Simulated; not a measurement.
**What other settings do to the phonons of Mg2C (model cell, started as cuprite)**

Which inputs matter for the phonons of Mg2C (model cell, started as cuprite), and which break the run?

Program: an electronic-structure code. Level of theory: DFT PBE, scalar-relativistic, plane waves, PAW. Results are calculated unless marked as measured.

Most raw output is cut from this account.

The structure was built from a prototype and need not be the compound's stable phase.

## Step 1: The structure

The structure is cubic, space group Pn-3m (No. 224). The conventional cell has a = 4.839 Å, b = 4.839 Å, c = 4.839 Å, α = 90.00°, β = 90.00°, γ = 90.00°. C has 4 Mg at 2.10 Å nearest. Nearest to Mg lie 2 C at 2.10 Å. Farther neighbours are not listed.

As a file:

```cif
data_structure
_symmetry_space_group_name_H-M 'P 1'
_symmetry_Int_Tables_number 1
_cell_length_a 4.8390
_cell_length_b 4.8390
_cell_length_c 4.8390
_cell_angle_alpha 90.000
_cell_angle_beta 90.000
_cell_angle_gamma 90.000
_cell_volume 113.31
loop_
_atom_site_label
_atom_site_type_symbol
_atom_site_fract_x
_atom_site_fract_y
_atom_site_fract_z
_atom_site_occupancy
C1 C 0.00000 0.00000 0.00000 1
C2 C 0.50000 0.50000 0.50000 1
Mg3 Mg 0.25000 0.25000 0.25000 1
Mg4 Mg 0.75000 0.75000 0.25000 1
Mg5 Mg 0.75000 0.25000 0.75000 1
Mg6 Mg 0.25000 0.75000 0.75000 1
```

## Step 2: The dispersion

The cell comes from relaxations at this level that are not shown. Stability and thermal properties need the whole zone. Linear response on a 2×2×2 q mesh gives force constants as far as a supercell of that size would.

File input.yaml:

```yaml
crystal:
  lattice:
    - [4.8390002607, 0.0, 0.0]
    - [0.0, 4.8390002607, 0.0]
    - [0.0, 0.0, 4.8390002607]
  atoms:
    - { symbol: C, position: [0.0, 0.0, 0.0] }
    - { symbol: C, position: [0.5, 0.5, 0.5] }
    - { symbol: Mg, position: [0.25, 0.25, 0.25] }
    - { symbol: Mg, position: [0.75, 0.75, 0.25] }
    - { symbol: Mg, position: [0.75, 0.25, 0.75] }
    - { symbol: Mg, position: [0.25, 0.75, 0.75] }
kpoints:
  mp_grid: { grid: [6, 6, 6] }
hamiltonian:
  xc: pbe
scf:
  occupations: { method: methfessel_paxton, width: 0.15 }
output:
  eigenvalues: true
phonons:
  method: dfpt
  qmesh: [2, 2, 2]
  temperatures: { t_max: 1000, t_step: 50 }
  qpath:
    path:
      - [[0.0, 0.0, 0.0], [0.0, 0.5, 0.0], [0.5, 0.5, 0.0], [0.0, 0.0, 0.0], [0.5, 0.5, 0.5], [0.0, 0.5, 0.0]]
      - [[0.5, 0.5, 0.5], [0.5, 0.5, 0.0]]
    npoints: 10
```

Launch:

```sh
dft run input.yaml --threads 8 --pin off --max-ram 14336MiB --backend cpu --events-out ev --progress --plain --runs-dir out
```

Elapsed: 45 s, on 8 threads of Arm Neoverse V1, shared host; peak memory 1.2 GiB.

Numbers from this step:

- volume per atom: 18.88 Å³
- gap on the k-mesh: 0 eV
- sum-rule residual before enforcement: 1.29e-5 eV/Å²
- lowest frequency on the path: -54.63 cm⁻¹
- point group: m-3m
- highest frequency on the path or at a solved wavevector: 626.1 cm⁻¹
- highest optical mode at the zone centre (no LO-TO term): 608.3 cm⁻¹
- lowest optical zone-centre mode: -54.63 cm⁻¹
- lowest mode on the q mesh (acoustic modes at Γ apart): -54.63 cm⁻¹

Frequencies (cm⁻¹) solved at each irreducible wavevector; negative means imaginary. Frequencies by wavevector, by row:

| q in reciprocal lattice units | star | mode 1 | mode 2 | mode 3 | mode 4 | mode 16 | mode 17 | mode 18 |
| --- | --- | --- | --- | --- | --- | --- | --- | --- |
| 0 0 0 | 1 | -54.6 | -54.6 | -54.6 | 0 | 608.3 | 608.3 | 608.3 |
| 0 0 -0.5 | 3 | 68.4 | 68.4 | 103.3 | 103.3 | 603.3 | 613.7 | 613.7 |
| 0 -0.5 -0.5 | 3 | -30.9 | -30.9 | 56.5 | 56.5 | 572.3 | 613.1 | 613.1 |
| -0.5 -0.5 -0.5 | 1 | -32.4 | -32.4 | 83 | 83 | 626.1 | 626.1 | 626.1 |

Symmetry leaves 4 wavevectors to solve. The lowest mode among them, the acoustic zeros apart, lies at Γ and is imaginary, 54.6i cm⁻¹, so the energy falls along it.

## Step 3: Test: spin polarisation on

The change under test: spin polarisation on. A non-magnetic cell should fall back to the same result. Against the base run the input also has no q mesh and Gaussian smearing of 0.05 eV.

File input.yaml:

```yaml
crystal:
  lattice:
    - [4.8390002607, 0.0, 0.0]
    - [0.0, 4.8390002607, 0.0]
    - [0.0, 0.0, 4.8390002607]
  atoms:
    - { symbol: C, position: [0.0, 0.0, 0.0], spin: 1.0 }
    - { symbol: C, position: [0.5, 0.5, 0.5] }
    - { symbol: Mg, position: [0.25, 0.25, 0.25] }
    - { symbol: Mg, position: [0.75, 0.75, 0.25] }
    - { symbol: Mg, position: [0.75, 0.25, 0.75] }
    - { symbol: Mg, position: [0.25, 0.75, 0.75] }
kpoints:
  mp_grid: { grid: [6, 6, 6] }
hamiltonian:
  xc: pbe
scf:
  occupations: { method: gaussian, width: 0.05 }
output:
  eigenvalues: true
  populations: true
magnetization:
  spin_polarized: true
phonons:
  method: dfpt
```

Wall time 20 s (8 threads); peak memory 1.4 GiB; 2.5 min of CPU time.

This step gave:

| Quantity | Value |
| --- | --- |
| sum-rule residual before enforcement | 1.51e-4 eV/Å² |
| lowest optical zone-centre mode | -54.67 cm⁻¹ |

Patterns of degenerate modes are one choice out of their space. The modes at Γ (shares of kinetic energy by element, %) (negative means imaginary):

| mode | frequency (cm⁻¹) | symmetry | C % | Mg % |
| --- | --- | --- | --- | --- |
| 1 | -54.7 | T1u | 26 | 74 |
| 2 | -54.7 | T1u | 26 | 74 |
| 3 | -54.7 | T1u | 26 | 74 |
| 4 | 0.0 | acoustic | 20 | 80 |
| 5 | 0.0 | acoustic | 20 | 80 |
| 6 | 0.0 | acoustic | 20 | 80 |
| 7 | 144.1 | T2u | 0 | 100 |
| 8 | 144.1 | T2u | 0 | 100 |
| 9 | 144.1 | T2u | 0 | 100 |
| 10 | 246.2 | Eu | 0 | 100 |
| 11 | 246.2 | Eu | 0 | 100 |
| 12 | 424.0 | A2u | 0 | 100 |
| 13 | 483.9 | T2g | 100 | 0 |
| 14 | 483.9 | T2g | 100 | 0 |
| 15 | 483.9 | T2g | 100 | 0 |
| 16 | 608.3 | T1u | 55 | 45 |
| 17 | 608.3 | T1u | 55 | 45 |
| 18 | 608.3 | T1u | 55 | 45 |

Displacements in mode 1 (-54.7 cm⁻¹), the largest set to 1:
```
C1   0.79 -0.76 -0.44
C2   0.79 -0.76 -0.44
Mg3 -0.88  0.39  0.12
Mg4 -0.38  0.89  0.09
Mg5 -0.01 -0.02  1.00
Mg6  0.49 -0.52 -0.78
```

Displacements in mode 12 (424.0 cm⁻¹), the largest set to 1:
```
C1   0.00  0.00  0.00
C2   0.00  0.00  0.00
Mg3  1.00  1.00  1.00
Mg4 -1.00 -1.00  1.00
Mg5 -1.00  1.00 -1.00
Mg6  1.00 -1.00 -1.00
```

With spin polarisation on the modes at Γ move by up to 0.2 cm⁻¹.

## Step 4: Test: finite displacements in a 5×5×5 supercell

The change under test: finite displacements in a 5×5×5 supercell. Against the base run the input also has a cap on SCF iterations.

File input.yaml:

```yaml
crystal:
  lattice:
    - [4.8390002607, 0.0, 0.0]
    - [0.0, 4.8390002607, 0.0]
    - [0.0, 0.0, 4.8390002607]
  atoms:
    - { symbol: C, position: [0.0, 0.0, 0.0] }
    - { symbol: C, position: [0.5, 0.5, 0.5] }
    - { symbol: Mg, position: [0.25, 0.25, 0.25] }
    - { symbol: Mg, position: [0.75, 0.75, 0.25] }
    - { symbol: Mg, position: [0.75, 0.25, 0.75] }
    - { symbol: Mg, position: [0.25, 0.75, 0.75] }
kpoints:
  mp_grid: { grid: [6, 6, 6] }
hamiltonian:
  xc: pbe
scf:
  occupations: { method: methfessel_paxton, width: 0.15 }
  max_iter: 100
output:
  eigenvalues: true
phonons:
  method: fd
  supercell: [5, 5, 5]
  temperatures: { t_max: 1000, t_step: 50 }
  qpath:
    path:
      - [[0.0, 0.0, 0.0], [0.0, 0.5, 0.0], [0.5, 0.5, 0.0], [0.0, 0.0, 0.0], [0.5, 0.5, 0.5], [0.0, 0.5, 0.0]]
      - [[0.5, 0.5, 0.5], [0.5, 0.5, 0.0]]
    npoints: 10
```

Wall time 0.01 s (8 threads); peak memory 0.14 GiB.

The input was rejected at the start.

The program's message: “Error: 3 input errors — fix all and re-run
  1. invalid value for `phonons.supercell`: axis 0: the count 5 must divide kpoints.mp_grid.grid dimension 6 — the displaced supercells solve the k-mesh fold …”

The fault put into the input: a supercell that doesn't divide the k mesh.

## Step 5: Outcome

```json
{
 "highest optical mode at the zone centre (no LO-TO term), base": "608 cm⁻¹",
 "lowest optical zone-centre mode, base": "-54.6 cm⁻¹",
 "highest optical mode at the zone centre (no LO-TO term), spin polarisation on": "608 cm⁻¹",
 "lowest optical zone-centre mode, spin polarisation on": "-54.7 cm⁻¹"
}
```

With spin polarisation on the modes at Γ move by up to 0.2 cm⁻¹. With finite displacements in a 5×5×5 supercell the run was refused at the start: a supercell that doesn't divide the k mesh. The base run itself has imaginary modes: it ran to its end, but the structure is not a minimum. With no gap, or one that is small against the smearing, the frequencies hang on the k mesh and the smearing, most of all near Kohn anomalies. The starting cell was built on a prototype and not taken from a measurement, so the phase need not exist. These are harmonic frequencies at zero temperature: anharmonic shifts, linewidths and thermal expansion are left out.

[Logs are printed without paths, hosts, clocks, repeated set-up lines and the standing remarks that a program may print on its own settings, such as how far it seeks lower states.]

[Hosts, paths, dates, database ids (printed as entryN), source tags and the programs' standing remarks are cut or masked in the printed files.]
